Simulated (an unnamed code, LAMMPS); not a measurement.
# Hybrid functionals on amorphous Al2O3 (155 atoms), part 2 of 2

Aim: see how levels and forces of amorphous Al2O3 (155 atoms) change from semilocal to hybrid functionals, and at what cost.

unnamed code; Kohn-Sham DFT, PBE, PAW (set soft_2), plane waves.

The cell: 62 Al and 93 O. The quench rate of 20 K/ps is many orders above laboratory rates. The network of bonds at the start is that of the classical potential that made the cell. Sampling is at Γ alone, for a cell whose shortest periodic width is 12 Å.

So far. Step 7 (Functional PBEsol): Forces differ from the reference by 39 meV/Å r.m.s., 9.0 % of their size; the pressure by -3.4 GPa and the gap by -0.090 eV. Step 8 (Changed: basis.ecutwfc = "200 eV"): Forces differ from the reference by 349 meV/Å r.m.s., 81 % of their size; the energy by +4197 meV/atom, the pressure by +10 GPa and the gap by -0.56 eV.

### 10. The reference in detail (continued)

Valence density in the ab plane at fractional z = 0.007, with atoms of Al and O within 0.2 Å of it. It is the smooth field of the valence electrons, not physical close to the nuclei.

Ten steps, logarithmic in the rise over the least value, from '0' (0.0 e/Å³) to '9' (6.5 e/Å³), each cell a mean:
```
11111111234553210000001124665320011
11222111246886311133321135787521001
11233211247997422478752124676421111
22232211135775323689973212343211222
33211111112333223578753223432112344
54212332101234433334322357875323566
43234565312468763211112369986322455
21135787422479864211111357874211222
00124676422356643111111124432100000
00012343322223322222211111110000000
11222222345432123566531111110000000
12332222478874224799852112211000111
12232112479984223688742112211122322
11222101357763212355432111111245542
23442111123322222232212333212356543
35665321222211346654224565432344432
35675422333322479985334677532122211
23454211333322468975223455431111111
11222111222211245553211222223432111
22212234321101123222111111246764222
33222467642112333222223222357875322
33223589964223455322234432245654322
22212478753223444321234432223322112
21111234432222222100112222333210111
```
Columns run along a (12.3 Å), rows up along b (12.3 Å). Atoms in or near the plane, at fractional coordinates: Al at (0.11, 0.79), Al at (0.83, 0.28), Al at (0.18, 0.23), Al at (0.86, 0.82), Al at (0.02, 0.44), O at (0.55, 0.85), O at (0.48, 0.29), O at (0.33, 0.90), O at (0.31, 0.48), O at (0.54, 0.50), O at (0.75, 0.72).

Mean Löwdin charges: Al +1.38, O -0.85 e (they miss 0.85 % of the electrons, so they add up to more than the cell's charge). The largest share in the top eV of filled states is O p (96 % of the projected weight), and in the lowest eV of empty states Al s (63 % of the projected weight).

### 11. Structure statistics

Bonds and neighbours are counted at the geometry of the runs.

Density 2.85 g/cm³, 11.89 Å³ an atom.

g(r), total and by pair (bins of 0.2 Å):

| r (Å) | total | O-O | O-Al | Al-Al |
| --- | --- | --- | --- | --- |
| 1.60 | 0.56 | 0.00 | 1.18 | 0.00 |
| 1.80 | 3.96 | 0.00 | 8.25 | 0.00 |
| 2.00 | 0.36 | 0.00 | 0.75 | 0.00 |
| 2.20 | 0.05 | 0.00 | 0.10 | 0.00 |
| 2.40 | 0.15 | 0.28 | 0.09 | 0.00 |
| 2.60 | 0.79 | 1.83 | 0.21 | 0.22 |
| 2.80 | 1.62 | 3.58 | 0.32 | 1.13 |
| 3.00 | 1.68 | 2.65 | 0.43 | 3.24 |
| 3.20 | 1.23 | 0.96 | 0.78 | 3.15 |
| 3.40 | 0.88 | 0.62 | 0.91 | 1.40 |
| 3.60 | 0.93 | 0.56 | 1.37 | 0.41 |
| 3.80 | 0.89 | 0.46 | 1.35 | 0.50 |
| 4.00 | 0.92 | 0.50 | 1.33 | 0.64 |
| 4.20 | 1.11 | 0.48 | 1.69 | 0.84 |
| 4.40 | 1.06 | 0.74 | 1.45 | 0.61 |
| 4.60 | 1.08 | 0.96 | 1.25 | 0.92 |
| 4.80 | 0.91 | 1.24 | 0.67 | 0.90 |
| 5.00 | 0.91 | 1.45 | 0.49 | 0.95 |
| 5.20 | 1.04 | 1.48 | 0.65 | 1.22 |
| 5.40 | 1.07 | 1.46 | 0.73 | 1.20 |
| 5.60 | 1.00 | 1.14 | 0.75 | 1.40 |
| 5.80 | 1.06 | 0.98 | 1.06 | 1.28 |
| 6.00 | 0.96 | 0.72 | 1.15 | 0.94 |

Bonds by pair of elements; cutoffs follow the first minimum of g(r), held within bounds set by covalent radii, and pairs that aren't listed don't count as bonded:

| pair A-B | cutoff (Å) | bonds | mean length (Å) | spread (Å) | shortest (Å) | B about A | A about B |
| --- | --- | --- | --- | --- | --- | --- | --- |
| O-Al | 2.23 | 258 | 1.79 | 0.085 | 1.64 | 2.77 | 4.16 |

How many atoms have how many bonded neighbours:

| element | mean | 2 | 3 | 4 | 5 |
| --- | --- | --- | --- | --- | --- |
| Al | 4.16 | 0 | 0 | 52 | 10 |
| O | 2.77 | 23 | 68 | 2 | 0 |

Oxygen atoms by the number of network formers (Si, P, Ge, B, Al, As, Ga) bound to them:

| network formers bound to O | O atoms | per cent |
| --- | --- | --- |
| 0 | 0 | 0 |
| 1 | 0 | 0 |
| 2 | 23 | 24.7 |
| 3 | 68 | 73.1 |
| 4 | 2 | 2.2 |

Network units: each former by its oxygen neighbours and how many of them bridge to another former:

| former | O neighbours | bridging O | atoms |
| --- | --- | --- | --- |
| Al | 4 | 4 | 52 |
| Al | 5 | 5 | 10 |

Rings of the network by King's shortest-path rule, up to 12 atoms, one path for each pair of neighbours; H, halogens, alkali and alkaline-earth atoms are left out, and the last column divides by all other atoms, bonded or not:

| ring size (atoms) | rings | per network atom |
| --- | --- | --- |
| 4 | 15 | 0.097 |
| 6 | 55 | 0.355 |
| 8 | 92 | 0.594 |
| 10 | 42 | 0.271 |
| 12 | 11 | 0.071 |

First main peaks of g(r), for some of the pairs, lie near 2.8 Å (O-O), 1.8 Å (O-Al) and 3.1 Å (Al-Al). With the cutoffs above, 84 % of Al atoms have 4 and 73 % of O atoms have 3 bonded neighbours. 25 % of the oxygens bridge two formers (Al) and 0 % are non-bridging; 73 % join three; 2 % join four. The commonest Al unit has 4 oxygens, 4 of them shared with other formers (52 of 62 atoms). Rings of 8 atoms are the most common (43 % of those counted); sizes run from 4 to 12, where the search stops.

The surroundings of O127, which bears the longest force, nearest first, numbered as they follow in the input and with coordinates relative to it.

| atom | x | y | z | distance (Å) | bonds | Löwdin charge (e) | Fx | Fy | Fz (eV/Å) |
| --- | --- | --- | --- | --- | --- | --- | --- | --- | --- |
| O127 | 0.00 | 0.00 | 0.00 | 0.00 | 2 | -0.89 | 0.47 | -0.39 | -1.63 |
| Al34 | 0.81 | 0.36 | 1.40 | 1.66 | 4 | 1.37 | -0.27 | 0.37 | 0.25 |
| Al7 | -1.70 | -0.23 | 0.00 | 1.72 | 4 | 1.36 | 0.57 | 0.67 | 0.87 |
| O80 | -2.32 | 1.39 | -0.13 | 2.71 | 2 | -0.89 | -0.91 | -0.77 | -0.55 |
| O65 | 1.28 | -1.26 | 2.05 | 2.72 | 3 | -0.85 | -0.14 | -0.37 | -0.60 |
| O68 | -0.37 | 1.14 | 2.45 | 2.73 | 2 | -0.85 | 0.05 | -1.08 | 1.00 |
| O112 | -2.13 | -0.89 | 1.57 | 2.79 | 2 | -0.89 | -0.41 | -0.83 | -0.38 |
| O125 | -2.48 | -1.41 | -1.14 | 3.07 | 3 | -0.85 | 0.51 | 0.22 | -0.40 |
| O76 | 2.40 | 1.17 | 1.96 | 3.32 | 3 | -0.84 | -0.03 | 0.51 | -0.13 |
| O91 | -0.31 | 3.37 | 0.75 | 3.47 | 3 | -0.85 | 0.50 | -0.15 | -0.49 |

The column of bonds counts only the pairs O-Al within 2.23 Å; other neighbours, such as metal atoms beside each other in a compound, aren't counted, and periodic images can show an atom twice.

### 12. Summary of results

```
free energy per atom                             : -556.7907 eV/atom
pressure                                         : 6.083 GPa
r.m.s. force component                           : 0.4307 eV/Å
gap (highest filled to lowest empty level) : 2.717 eV
wall time of the 6 DFT runs                      : 7.2 min
```

In words: In order of size, the gap is 2.60 eV (LDA), 2.63 eV (PBEsol), 2.72 eV (PBE), 3.34 eV (r2SCAN) and 4.36 eV (HSE06). Among the changes of functional, dispersion, potentials or spin set against this reference, functional LDA moves the forces most, by 111 meV/Å r.m.s. (26 %). The gap changes by +1.64 eV with HSE06.

The highest filled and lowest empty levels differ by 2.72 eV (at Γ alone); a semilocal functional tends to put such gaps too low. In a disordered cell it changes from sample to sample, and tail or defect levels can set it. With the cutoffs above, 84 % of Al atoms have 4 and 73 % of O atoms have 3 bonded neighbours. 25 % of the oxygens bridge two formers (Al) and 0 % are non-bridging; 73 % join three; 2 % join four.

Caveats: The geometry was minimised with a classical potential after classical dynamics and isn't relaxed at this level: its force components are 0.43 eV/Å r.m.s. The stress is far from hydrostatic: its diagonal is 7.7, 6.0, 4.5 GPa, compression counted positive. The pressure of 6.1 GPa belongs to a cell and atoms that aren't relaxed at this level.

Calculation beside experiment:

| quantity | measured | this cell | difference | method of the measurement |
| --- | --- | --- | --- | --- |
| number of O about Al | 4.73 | 4.16 | -12.0 % | 27Al MAS NMR |

The cell differs from the measured neighbour counts by up to 12.0 %. The network comes from the model that made the cell; DFT did not move the atoms, so distances and counts test that model. Our coordination numbers hang on a cutoff, and experiments count neighbours in their own ways.

Wall times in the study that this comes from, which may hold more runs than are used here (Al2O3, 155 atoms), on shared hosts:

| program | run | level | k-mesh | cutoff | hardware | wall time |
| --- | --- | --- | --- | --- | --- | --- |
| unnamed code | SCF and DOS | PBE | 1×1×1 | 420 eV | 4 threads of Intel Xeon 6975P-C (Granite Rapids) | 21 s |
| unnamed code | SCF and DOS | HSE06 | 1×1×1 | 420 eV | 4 threads of Intel Xeon 6975P-C (Granite Rapids) | 5.4 min |
| unnamed code | SCF and DOS | r2SCAN | 1×1×1 | 500 eV | 4 threads of Intel Xeon 6975P-C (Granite Rapids) | 39 s |
| unnamed code | SCF and DOS | LDA | 1×1×1 | 420 eV | 4 threads of Intel Xeon 6975P-C (Granite Rapids) | 19 s |
| unnamed code | SCF and DOS | PBEsol | 1×1×1 | 420 eV | 4 threads of Intel Xeon 6975P-C (Granite Rapids) | 20 s |
| unnamed code | SCF and DOS (altered settings) | PBE | 1×1×1 | 200 eV | 4 threads of Intel Xeon 6975P-C (Granite Rapids) | 8.7 s |

[Logs are printed without paths, hosts, clocks, repeated set-up lines and the standing remarks that a program may print on its own settings, such as how far it seeks lower states.]

[Hosts, paths, dates, database ids (printed as entryN), source tags and the programs' standing remarks are cut or masked in the printed files.]
